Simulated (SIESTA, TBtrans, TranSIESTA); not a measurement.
# Green-function transport: 1,2-ethanediamine between two Li chains (relaxed at zero bias, lead layers held)

A study of how the conductance of 1,2-ethanediamine between two Li chains (relaxed at zero bias, lead layers held) changes with the level of theory. The current runs along the third cell vector; the first and last atoms are layers of the leads.

Method: PBE, numerical atomic orbitals (DZP), PseudoDojo norm-conserving files converted to PSML; other levels are named step by step, in the first sound run; inputs show where later runs differ, in SIESTA 5.4.2, TranSIESTA 5.4.2 and TBtrans 5.4.2.

Report form: the programs' logs are mostly left out.

### 1. The structure

The cell holds 22 atoms: 10 Li, 2 N, 8 H and 2 C. Cell: a = 9.035 Å, b = 9.000 Å, c = 33.729 Å, α = 90.0°, β = 90.0°, γ = 90.0°. Regions: left electrode layer, 3 atoms (3 Li); scattering region, 16 atoms (4 Li, 2 N, 8 H and 2 C); right electrode layer, 3 atoms (3 Li). Vacuum lies along a and b. The structure's axis is c.

### 2. Relaxing the channel

Contact distances set the coupling to the leads, so they are relaxed before any transport step; the lead layers are held so that they stay copies of the electrode cell.

The input, RELAX.fdf:

```
SystemLabel RELAX
NumberOfAtoms 22
NumberOfSpecies 4
%block ChemicalSpeciesLabel
  1 3 Li
  2 7 N
  3 1 H
  4 6 C
%endblock ChemicalSpeciesLabel
LatticeConstant 1.0 Ang
%block LatticeVectors
  9.034941 0.000000 0.000000
  0.000000 9.000000 0.000000
  0.000000 0.000000 33.728760
%endblock LatticeVectors
AtomicCoordinatesFormat Ang
%block AtomicCoordinatesAndAtomicSpecies
  4.517471 4.500000 1.475000 1
  4.517471 4.500000 4.425000 1
  4.517471 4.500000 7.375000 1
  4.517471 4.500000 10.325000 1
  4.517471 4.500000 13.275000 1
  3.857853 4.500000 15.088782 2
  3.250004 5.313600 15.182353 3
  3.250012 3.686393 15.182359 3
  5.485036 5.381605 16.054630 3
  5.485040 3.618414 16.054640 3
  4.843891 4.500009 16.167160 4
  4.191056 4.500018 17.561599 4
  3.549923 5.381622 17.674123 3
  3.549896 3.618433 17.674125 3
  5.784932 3.686398 18.546403 3
  5.784941 5.313607 18.546414 3
  5.177092 4.500005 18.639979 2
  4.517471 4.500000 20.453760 1
  4.517471 4.500000 23.403760 1
  4.517471 4.500000 26.353760 1
  4.517471 4.500000 29.303760 1
  4.517471 4.500000 32.253760 1
%endblock AtomicCoordinatesAndAtomicSpecies
XC.Functional GGA
XC.Authors PBE
PAO.BasisSize DZP
PAO.EnergyShift 0.01 Ry
PAO.SplitNorm 0.15
Mesh.Cutoff 300 Ry
ElectronicTemperature 800 K
Spin non-polarized
MaxSCFIterations 100
SCF.MustConverge false
SCF.DM.Tolerance 0.0002
SCF.H.Tolerance 0.002 eV
SCF.Mixer.Method Pulay
SCF.Mixer.Weight 0.1
SCF.Mixer.History 10
WriteMullikenPop 1
PAO.Polarization.NonPerturbative true
%block kgrid.MonkhorstPack
  1 0 0 0.0
  0 1 0 0.0
  0 0 3 0.0
%endblock kgrid.MonkhorstPack
MD.TypeOfRun Broyden
MD.Steps 40
MD.MaxForceTol 0.05 eV/Ang
MD.MaxDispl 0.15 Ang
Geometry.Must.Converge false
WriteForces true
WriteMDXmol true
%block Geometry.Constraints
  atom [1 -- 3]
  atom [20 -- 22]
%endblock Geometry.Constraints
```

Launch:

```bash
$ OMP_NUM_THREADS=1 mpirun -n 4 siesta RELAX.fdf > relax.out
```

The job ended after 2.3 min (4 MPI ranks of Arm Neoverse V1, shared host; peak memory 1.3 GiB).

Relaxation path:

| step | energy less that of the first step (eV) |
| --- | --- |
| 1 | 0.0000 |
| 2 | -0.0818 |
| 3 | -0.1106 |
| 4 | -0.1388 |
| 5 | -0.1562 |
| 6 | -0.1844 |
| 7 | -0.1928 |
| 8 | -0.1965 |
| 9 | -0.2021 |

The atoms that moved most (Å):

| atom | dx | dy | dz | length |
| --- | --- | --- | --- | --- |
| Li5 | -0.006 | 0.000 | -0.119 | 0.120 |
| Li18 | 0.006 | 0.000 | 0.119 | 0.120 |
| H7 | -0.040 | 0.020 | -0.059 | 0.074 |
| H15 | 0.040 | -0.020 | 0.059 | 0.074 |
| H8 | -0.040 | -0.020 | -0.059 | 0.074 |
| H16 | 0.040 | 0.020 | 0.059 | 0.074 |
| Li19 | -0.017 | 0.000 | -0.049 | 0.052 |
| Li4 | 0.017 | 0.000 | 0.049 | 0.052 |

The relaxed structure:

```xyz
22
Lattice="9.0349 0.0000 0.0000 0.0000 9.0000 0.0000 0.0000 0.0000 33.7288" Properties=species:S:1:pos:R:3
Li    4.5175    4.5000    1.4750
Li    4.5175    4.5000    4.4250
Li    4.5175    4.5000    7.3750
Li    4.5348    4.5000   10.3744
Li    4.5111    4.5000   13.1557
N     3.8303    4.5000   15.0583
H     3.2096    5.3338   15.1235
H     3.2096    3.6662   15.1235
H     5.4879    5.3979   16.0354
H     5.4879    3.6021   16.0354
C     4.8350    4.5000   16.1622
C     4.2000    4.5000   17.5666
H     3.5470    5.3979   17.6933
H     3.5470    3.6021   17.6933
H     5.8254    3.6662   18.6052
H     5.8254    5.3338   18.6052
N     5.2046    4.5000   18.6704
Li    4.5238    4.5000   20.5731
Li    4.5001    4.5000   23.3544
Li    4.5175    4.5000   26.3538
Li    4.5175    4.5000   29.3038
Li    4.5175    4.5000   32.2538
```

Numbers from this step:

- free energy: -2966.4895 eV
- Fermi energy: -2.799 eV
- orbitals: 152
- largest force component on a free atom: 0.04519 eV/Å
- geometry steps: 10

The path lists 9 of the run's 10 geometries; the energy of the last one is missing from the table. From the first geometry to the last the energy changes by -0.204 eV.

### 3. The electrode

This step: PBE, numerical atomic orbitals (DZP), PseudoDojo norm-conserving files converted to PSML; periodic bulk run (SIESTA 5.4.2).

System of this step: principal layer of the lead. The cell holds 3 atoms: 3 Li. Its edges and angles: a = 9.035 Å, b = 9.000 Å, c = 8.850 Å, α = 90.0°, β = 90.0°, γ = 90.0°. Vacuum lies along a and b. The structure's axis is c.

The half-infinite leads enter through self-energies, which come from the Hamiltonian of one bulk principal layer. This run also gives the lead's Fermi level, to which the junction is matched.

The input, ELEC.fdf:

```
SystemLabel ELEC
NumberOfAtoms 3
NumberOfSpecies 4
%block ChemicalSpeciesLabel
  1 3 Li
  2 7 N
  3 1 H
  4 6 C
%endblock ChemicalSpeciesLabel
LatticeConstant 1.0 Ang
%block LatticeVectors
  9.034941 0.000000 0.000000
  0.000000 9.000000 0.000000
  0.000000 0.000000 8.850000
%endblock LatticeVectors
AtomicCoordinatesFormat Ang
%block AtomicCoordinatesAndAtomicSpecies
  4.517471 4.500000 1.475000 1
  4.517471 4.500000 4.425000 1
  4.517471 4.500000 7.375000 1
%endblock AtomicCoordinatesAndAtomicSpecies
XC.Functional GGA
XC.Authors PBE
PAO.BasisSize DZP
PAO.EnergyShift 0.01 Ry
PAO.SplitNorm 0.15
Mesh.Cutoff 300 Ry
ElectronicTemperature 300 K
Spin non-polarized
MaxSCFIterations 200
SCF.MustConverge true
SCF.DM.Tolerance 0.0001
SCF.H.Tolerance 0.001 eV
SCF.Mixer.Method Pulay
SCF.Mixer.Weight 0.1
SCF.Mixer.History 10
WriteMullikenPop 1
PAO.Polarization.NonPerturbative true
%block kgrid.MonkhorstPack
  1 0 0 0.0
  0 1 0 0.0
  0 0 34 0.0
%endblock kgrid.MonkhorstPack
Diag.ParallelOverK true
TS.HS.Save true
TS.DE.Save true
```

Launch:

```bash
$ OMP_NUM_THREADS=1 mpirun -n 4 siesta ELEC.fdf > dzp.lead.out
```

Wall time 3.6 s (4 MPI ranks); peak memory 0.8 GiB.

This step gave:

* free energy: -584.1745 eV
* Fermi energy: -3.384 eV
* orbitals: 18
* largest coupling past the next principal layer: 0 eV

SIESTA lists orbital radii in bohr. The longest on the lead's atoms, 8.99 bohr, is 4.76 Å, so two such orbitals overlap up to 9.51 Å; the nearest atoms of layers two apart are 11.80 Å apart. The projectors of the pseudopotentials let the Hamiltonian reach a little farther than the overlap.

A principal layer may touch only the next one. The stored Hamiltonian has no element past the next layer.

### 4. Self-consistent junction, 0 V

This step: PBE, numerical atomic orbitals (DZP), PseudoDojo norm-conserving files converted to PSML; open system by non-equilibrium Green functions (TranSIESTA 5.4.2).

System of this step: 1,2-ethanediamine between two Li chains as built, then relaxed. The cell holds 22 atoms: 10 Li, 2 N, 8 H and 2 C. Cell: a = 9.035 Å, b = 9.000 Å, c = 33.729 Å, α = 90.0°, β = 90.0°, γ = 90.0°. Regions: left electrode layer, 3 atoms (3 Li); scattering region, 16 atoms (4 Li, 2 N, 8 H and 2 C); right electrode layer, 3 atoms (3 Li). Vacuum lies along a and b. The structure's axis is c.

Now the junction itself. A periodic cycle gives a start, then the density is found from Green functions with open boundaries, summed on a complex contour that starts below the deepest valence shell.

The input, DEV.fdf:

```
SystemLabel DEV
NumberOfAtoms 22
NumberOfSpecies 4
%block ChemicalSpeciesLabel
  1 3 Li
  2 7 N
  3 1 H
  4 6 C
%endblock ChemicalSpeciesLabel
LatticeConstant 1.0 Ang
%block LatticeVectors
  9.034941 0.000000 0.000000
  0.000000 9.000000 0.000000
  0.000000 0.000000 33.728760
%endblock LatticeVectors
AtomicCoordinatesFormat Ang
%block AtomicCoordinatesAndAtomicSpecies
  4.517471 4.500000 1.475000 1
  4.517471 4.500000 4.425000 1
  4.517471 4.500000 7.375000 1
  4.534815 4.500000 10.374398 1
  4.511142 4.499999 13.155654 1
  3.830320 4.499973 15.058333 2
  3.209572 5.333778 15.123533 3
  3.209597 3.666240 15.123535 3
  5.487923 5.397895 16.035429 3
  5.487929 3.602113 16.035439 3
  4.834972 4.500026 16.162182 4
  4.199973 4.500003 17.566577 4
  3.547030 5.397922 17.693326 3
  3.547011 3.602142 17.693325 3
  5.825361 3.666224 18.605222 3
  5.825358 5.333759 18.605235 3
  5.204630 4.500032 18.670429 2
  4.523799 4.500000 20.573105 1
  4.500127 4.500000 23.354361 1
  4.517471 4.500000 26.353760 1
  4.517471 4.500000 29.303760 1
  4.517471 4.500000 32.253760 1
%endblock AtomicCoordinatesAndAtomicSpecies
XC.Functional GGA
XC.Authors PBE
PAO.BasisSize DZP
PAO.EnergyShift 0.01 Ry
PAO.SplitNorm 0.15
Mesh.Cutoff 300 Ry
ElectronicTemperature 300 K
Spin non-polarized
MaxSCFIterations 200
SCF.MustConverge true
SCF.DM.Tolerance 0.002
SCF.H.Tolerance 0.03 eV
TS.SCF.DM.Tolerance 0.0001
TS.SCF.H.Tolerance 2.205e-04 Ry
SCF.Mixer.Method Pulay
SCF.Mixer.Weight 0.1
SCF.Mixer.History 10
WriteMullikenPop 1
PAO.Polarization.NonPerturbative true
%block kgrid.MonkhorstPack
  1 0 0 0.0
  0 1 0 0.0
  0 0 5 0.0
%endblock kgrid.MonkhorstPack
%block TS.Elecs
  Left
  Right
%endblock TS.Elecs
%block TS.Elec.Left
  HS ELEC.TSHS
  DM-init bulk
  chemical-potential Left
  semi-inf-direction -A3
  electrode-position 1
  bulk true
  Eta 0.0001 eV
  Out-of-core true
  tbt.Out-of-core false
%endblock TS.Elec.Left
%block TS.Elec.Right
  HS ELEC.TSHS
  DM-init bulk
  chemical-potential Right
  semi-inf-direction +A3
  electrode-position end -1
  bulk true
  Eta 0.0001 eV
  Out-of-core true
  tbt.Out-of-core false
%endblock TS.Elec.Right
%block TS.ChemPots
  Left
  Right
%endblock TS.ChemPots
%block TS.ChemPot.Left
  mu V/2
  contour.eq
    begin
      C-Left
      T-Left
    end
%endblock TS.ChemPot.Left
%block TS.Contour.C-Left
  part circle
  from -70.0 eV + V/2 to -10 kT + V/2
  points 40
  method g-legendre
%endblock TS.Contour.C-Left
%block TS.Contour.T-Left
  part tail
  from prev to inf
  points 10
  method g-fermi
%endblock TS.Contour.T-Left
%block TS.ChemPot.Right
  mu -V/2
  contour.eq
    begin
      C-Right
      T-Right
    end
%endblock TS.ChemPot.Right
%block TS.Contour.C-Right
  part circle
  from -70.0 eV - V/2 to -10 kT - V/2
  points 40
  method g-legendre
%endblock TS.Contour.C-Right
%block TS.Contour.T-Right
  part tail
  from prev to inf
  points 10
  method g-fermi
%endblock TS.Contour.T-Right
TS.Elecs.Neglect.Principal true
TS.Contours.Eq.Pole 2.5 eV
%block TS.Contours.nEq
  neq
%endblock TS.Contours.nEq
%block TS.Contour.nEq.neq
  part line
  from -|V|/2 - 5 kT to |V|/2 + 5 kT
  delta 0.02 eV
  method mid-rule
%endblock TS.Contour.nEq.neq
SaveElectrostaticPotential true
DM.UseSaveDM true
SolutionMethod transiesta
TS.Voltage 0 eV
TS.SCF.dQ.Converge false
TS.Contours.nEq.Eta 0.005 eV
```

Launch:

```bash
$ OMP_NUM_THREADS=1 mpirun -n 4 siesta DEV.fdf > dzp.scf0.out
```

Elapsed: 32 s, on 4 MPI ranks; peak memory 1.3 GiB.

Numbers from this step:

* orbitals: 152
* excess charge of the open region: -0.105 e

The open region is not held to a fixed charge; it ends 0.10 electron under neutrality, which is much: levels can be shifted.

### 5. T(E) at 0 V

This step: PBE, numerical atomic orbitals (DZP), PseudoDojo norm-conserving files converted to PSML; open system by non-equilibrium Green functions (TBtrans 5.4.2).

T(E) comes from the Green function of the saved Hamiltonian with both leads attached, energy by energy.

The input, TBT.fdf:

```
TS.Voltage 0 eV
%block TBT.k
  1 0 0 0.0
  0 1 0 0.0
  0 0 1 0.0
%endblock TBT.k
%block TBT.Contour.line
  from -2.0125 eV to 2.0125 eV
  delta 0.025 eV
  method mid-rule
%endblock TBT.Contour.line
TBT.T.Bulk true
TBT.DOS.Gf true
TBT.T.Eig 3
TBT.Elecs.Eta 0.0001 eV
TBT.DOS.A true
TBT.Current.Orb true
%include DEV.fdf
```

Launch:

```bash
$ OMP_NUM_THREADS=1 mpirun -n 4 tbtrans TBT.fdf > dzp.tbt0.out
```

Elapsed: 0.78 s, on 4 MPI ranks; peak memory 0.22 GiB.

Numbers from this step:

```
transmission at the Fermi level : 0.01561
open channels of the lead       : 0.9995
conductance                     : 0.01558 G₀
thermopower                     : -3.781 μV/K
```

One spin; set to 0 where a lead has no channel. Transmission against energy, zero at the Fermi level:

energy (eV), transmission and a bar:
```
   -2.000      0.000 
   -1.900      0.000 
   -1.800      0.000 
   -1.700      0.000 
   -1.600      0.000 
   -1.500      0.000 
   -1.400      0.000 
   -1.300      0.000 
   -1.200      0.000 
   -1.100      0.000 
   -1.000      0.000 
   -0.900      0.000 
   -0.800      0.000 
   -0.700      0.017 #
   -0.600      0.010 
   -0.500      0.010 
   -0.400      0.011 
   -0.300      0.012 
   -0.200      0.013 
   -0.100      0.015 
    0.000      0.016 #
    0.100      0.016 #
    0.200      0.017 #
    0.300      0.017 #
    0.400      0.018 #
    0.500      0.018 #
    0.600      0.019 #
    0.700      0.021 #
    0.800      0.023 #
    0.900      0.026 #
    1.000      0.030 #
    1.100      0.038 #
    1.200      0.052 ##
    1.275      0.118 ####
    1.300      0.019 #
    1.375      0.483 ################
    1.400      0.260 #########
    1.500      0.572 ###################
    1.525      0.900 ##############################
    1.600      0.054 ##
    1.700      0.057 ##
    1.800      0.070 ##
    1.900      0.085 ###
    2.000      0.103 ###
```

Mulliken DOS an atom, one spin over height of the atomic layer and energy from the Fermi level.

log10 of the mean of each cell in states/eV; the least values stand at a floor. Values, 12 rows by 8 columns:
```
-1.6 -0.2 -1.8 -1.6 -1.6 -1.8 -0.2 -1.6
-0.3  0.0 -0.9 -1.2 -1.2 -0.9  0.0 -0.3
-0.9 -0.5 -1.3 -1.6 -1.6 -1.3 -0.5 -0.9
-1.0 -0.8 -1.8 -2.1 -2.1 -1.8 -0.8 -1.0
-0.8 -0.7 -2.0 -2.3 -2.3 -2.0 -0.7 -0.8
-0.7 -0.6 -2.1 -2.4 -2.4 -2.1 -0.6 -0.7
-0.6 -0.4 -2.2 -2.4 -2.4 -2.2 -0.4 -0.6
-0.4 -0.2 -2.2 -2.5 -2.5 -2.2 -0.2 -0.4
-0.8 -0.8 -2.9 -3.1 -3.1 -2.9 -0.8 -0.8
-4.8 -5.1 -5.7 -5.7 -5.7 -5.7 -5.1 -4.8
-5.0 -5.6 -5.7 -5.7 -5.7 -5.7 -5.6 -5.0
-5.0 -5.7 -5.7 -5.7 -5.7 -5.7 -5.7 -5.0
```
Columns: height of the atomic layer (Å) from 10.4 to 23.4 (not evenly spaced); rows upwards: energy from the Fermi level (eV) from -2 to 2.

One spin. Open channels of the lead against energy, zero at the Fermi level:

| energy (eV) | open channels of the lead |
| --- | --- |
| -0.800 | 9.5e-8 |
| -0.700 | 0.998 |
| -0.600 | 0.999 |
| -0.500 | 0.999 |
| -0.400 | 0.999 |
| -0.300 | 0.999 |
| -0.200 | 0.999 |
| -0.100 | 0.999 |
| 0.000 | 0.999 |
| 0.100 | 1.000 |
| 0.200 | 1.000 |
| 0.300 | 1.000 |
| 0.400 | 1.000 |
| 0.500 | 1.000 |
| 0.600 | 1.000 |
| 0.700 | 1.000 |
| 0.800 | 1.000 |
| 0.900 | 1.000 |
| 1.000 | 1.000 |
| 1.100 | 1.000 |
| 1.200 | 1.000 |
| 1.300 | 0.999 |
| 1.400 | 0.999 |
| 1.500 | 2.99 |
| 1.600 | 2.00 |
| 1.700 | 2.00 |
| 1.800 | 2.00 |
| 1.900 | 2.00 |
| 2.000 | 2.00 |

Eigenchannel transmission against energy, zero at the Fermi level:

| energy (eV) | channel 1 | channel 2 | channel 3 |
| --- | --- | --- | --- |
| -2.000 | 1.9e-16 | 4.1e-18 | 1.5e-18 |
| -1.900 | 2.6e-16 | 2.8e-18 | 2.4e-18 |
| -1.800 | 3.8e-16 | 2.6e-18 | 1.3e-18 |
| -1.700 | 6.0e-16 | 3.0e-18 | 2.4e-18 |
| -1.600 | 1.1e-15 | 3.9e-18 | 3.9e-18 |
| -1.500 | 2.1e-15 | 3.7e-18 | 1.3e-18 |
| -1.400 | 4.8e-15 | 7.4e-18 | 2.6e-18 |
| -1.300 | 1.3e-14 | 1.0e-17 | 3.9e-18 |
| -1.200 | 4.1e-14 | 1.4e-17 | 6.1e-18 |
| -1.100 | 1.7e-13 | 3.0e-17 | 2.6e-18 |
| -1.000 | 1.1e-12 | 5.2e-17 | 1.3e-18 |
| -0.900 | 1.5e-11 | 9.4e-17 | 3.7e-18 |
| -0.800 | 2.1e-9 | 2.0e-16 | 9.8e-18 |
| -0.700 | 0.0168 | 1.6e-15 | 8.7e-19 |
| -0.600 | 0.00970 | 5.0e-16 | 8.2e-18 |
| -0.500 | 0.00965 | 4.7e-16 | 5.0e-18 |
| -0.400 | 0.0107 | 5.4e-16 | 6.3e-18 |
| -0.300 | 0.0121 | 3.5e-16 | 4.3e-18 |
| -0.200 | 0.0135 | 2.5e-16 | 2.4e-17 |
| -0.100 | 0.0147 | 2.7e-16 | 2.8e-18 |
| 0.000 | 0.0156 | 2.2e-16 | 6.5e-18 |
| 0.100 | 0.0163 | 2.2e-16 | 1.3e-17 |
| 0.200 | 0.0168 | 2.2e-16 | 2.1e-17 |
| 0.300 | 0.0173 | 2.3e-16 | 2.7e-17 |
| 0.400 | 0.0178 | 3.3e-16 | 5.4e-17 |
| 0.500 | 0.0185 | 6.3e-16 | 1.3e-16 |
| 0.600 | 0.0195 | 1.6e-15 | 4.0e-16 |
| 0.700 | 0.0209 | 4.9e-15 | 1.4e-15 |
| 0.800 | 0.0229 | 1.8e-14 | 5.4e-15 |
| 0.900 | 0.0259 | 8.8e-14 | 2.6e-14 |
| 1.000 | 0.0305 | 5.6e-13 | 1.6e-13 |
| 1.100 | 0.0378 | 5.7e-12 | 1.5e-12 |
| 1.200 | 0.0520 | 1.5e-10 | 2.7e-11 |
| 1.300 | 0.0187 | 1.8e-6 | 2.7e-9 |
| 1.400 | 0.260 | 8.4e-5 | 3.8e-8 |
| 1.500 | 0.569 | 0.00267 | 9.2e-5 |
| 1.600 | 0.0350 | 0.0188 | 6.7e-8 |
| 1.700 | 0.0317 | 0.0248 | 9.5e-10 |
| 1.800 | 0.0392 | 0.0309 | 1.7e-10 |
| 1.900 | 0.0467 | 0.0384 | 6.0e-11 |
| 2.000 | 0.0549 | 0.0483 | 3.0e-11 |

The conductance is 0.0156 G0. At the Fermi level one eigenchannel carries it, with T = 0.016. The thermopower is negative, since T(E) rises through the Fermi level. By hand: With G0 = 2e²/h = 77.48 µS, G = 0.0156 × 77.48 µS = 1.21 µS, a resistance of 828 kΩ. Mott's formula S = −(π²k²T/3e) d ln T/dE has the factor 7.33 µV/K × eV at 300 K; T(−0.05 eV) = 0.01518 and T(+0.05 eV) = 0.01598 give a slope of 0.512 per eV and S ≈ -3.75 µV/K, against -3.78 from the full integral.

### 6. Self-consistent junction, 0 V, case basis SZ

This step: PBE, numerical atomic orbitals (SZ), PseudoDojo norm-conserving files converted to PSML; open system by non-equilibrium Green functions (TranSIESTA 5.4.2).

Changed here: basis SZ. A smaller basis is cheaper as a rule and a larger one more complete; the conductance shows what that is worth. The electrode was run again at this level first.

DEV.fdf, as its differences from that of step 4:

```diff
@@ -42,3 +42,3 @@
 XC.Authors PBE
-PAO.BasisSize DZP
+PAO.BasisSize SZ
 PAO.EnergyShift 0.01 Ry
```

Launch:

```bash
$ OMP_NUM_THREADS=1 mpirun -n 4 siesta DEV.fdf > sz.scf0.out
```

Elapsed: 24 s, on 4 MPI ranks; peak memory 1.1 GiB.

The open region is not held to a fixed charge; it ends 0.19 electron under neutrality, which is much: levels can be shifted. The largest force on an atom between the electrode layers and over 3 Å from them is 3.0 eV/Å.

### 7. T(E) at 0 V, case basis SZ

This step: PBE, numerical atomic orbitals (SZ), PseudoDojo norm-conserving files converted to PSML; open system by non-equilibrium Green functions (TBtrans 5.4.2).

TBT.fdf is that of step 5.

Launch:

```bash
$ OMP_NUM_THREADS=1 mpirun -n 4 tbtrans TBT.fdf > sz.tbt0.out
```

It took 0.61 s on 4 MPI ranks; peak memory 0.23 GiB.

One spin; set to 0 where a lead has no channel. Table of transmission by energy, zero at the Fermi level:

| energy (eV) | transmission |
| --- | --- |
| -2.000 | 0 |
| -1.900 | 0 |
| -1.800 | 0 |
| -1.700 | 0 |
| -1.600 | 0 |
| -1.500 | 0 |
| -1.400 | 0 |
| -1.300 | 0 |
| -1.200 | 0 |
| -1.100 | 0 |
| -1.000 | 0.00616 |
| -0.900 | 0.00601 |
| -0.800 | 0.00648 |
| -0.700 | 0.00751 |
| -0.600 | 0.00909 |
| -0.500 | 0.0113 |
| -0.400 | 0.0142 |
| -0.300 | 0.0178 |
| -0.200 | 0.0223 |
| -0.100 | 0.0276 |
| 0.000 | 0.0337 |
| 0.100 | 0.0404 |
| 0.200 | 0.0476 |
| 0.300 | 0.0551 |
| 0.400 | 0.0628 |
| 0.500 | 0.0706 |
| 0.600 | 0.0784 |
| 0.700 | 0.0865 |
| 0.800 | 0.0947 |
| 0.900 | 0.103 |
| 1.000 | 0.113 |
| 1.100 | 0.122 |
| 1.200 | 0.133 |
| 1.300 | 0.144 |
| 1.400 | 0.157 |
| 1.500 | 0.170 |
| 1.600 | 0.185 |
| 1.700 | 0.200 |
| 1.800 | 0.217 |
| 1.900 | 0.234 |
| 2.000 | 0.251 |

The conductance is 0.0337 G0, 2.2 times that of the case PBE, DZP. At the Fermi level one eigenchannel carries it, with T = 0.034. The thermopower is negative, since T(E) rises through the Fermi level. By hand: Mott's formula S = −(π²k²T/3e) d ln T/dE has the factor 7.33 µV/K × eV at 300 K; T(−0.05 eV) = 0.03054 and T(+0.05 eV) = 0.03696 give a slope of 1.91 per eV and S ≈ -14.0 µV/K, against -13.9 from the full integral.

### 8. The junction at zero bias, case basis SZP

This step: PBE, numerical atomic orbitals (SZP), PseudoDojo norm-conserving files converted to PSML; open system by non-equilibrium Green functions (TranSIESTA 5.4.2).

Changed here: basis SZP. A smaller basis is cheaper as a rule and a larger one more complete; the conductance shows what that is worth. The electrode was run again at this level first.

DEV.fdf, as its differences from that of step 6:

```diff
@@ -42,3 +42,3 @@
 XC.Authors PBE
-PAO.BasisSize SZ
+PAO.BasisSize SZP
 PAO.EnergyShift 0.01 Ry
```

Launch:

```bash
$ OMP_NUM_THREADS=1 mpirun -n 4 siesta DEV.fdf > szp.scf0.out
```

Elapsed: 31 s, on 4 MPI ranks; peak memory 1.2 GiB.

The open region is not held to a fixed charge; it ends 0.12 electron under neutrality, which is much: levels can be shifted. The largest force on an atom between the electrode layers and over 3 Å from them is 1.7 eV/Å.

(Continued in part 2 of 2.)

[Logs are printed without paths, hosts, clocks, repeated set-up lines and the standing remarks that a program may print on its own settings, such as how far it seeks lower states.]

[Hosts, paths, dates, database ids (printed as entryN), source tags and the programs' standing remarks are cut or masked in the printed files.]
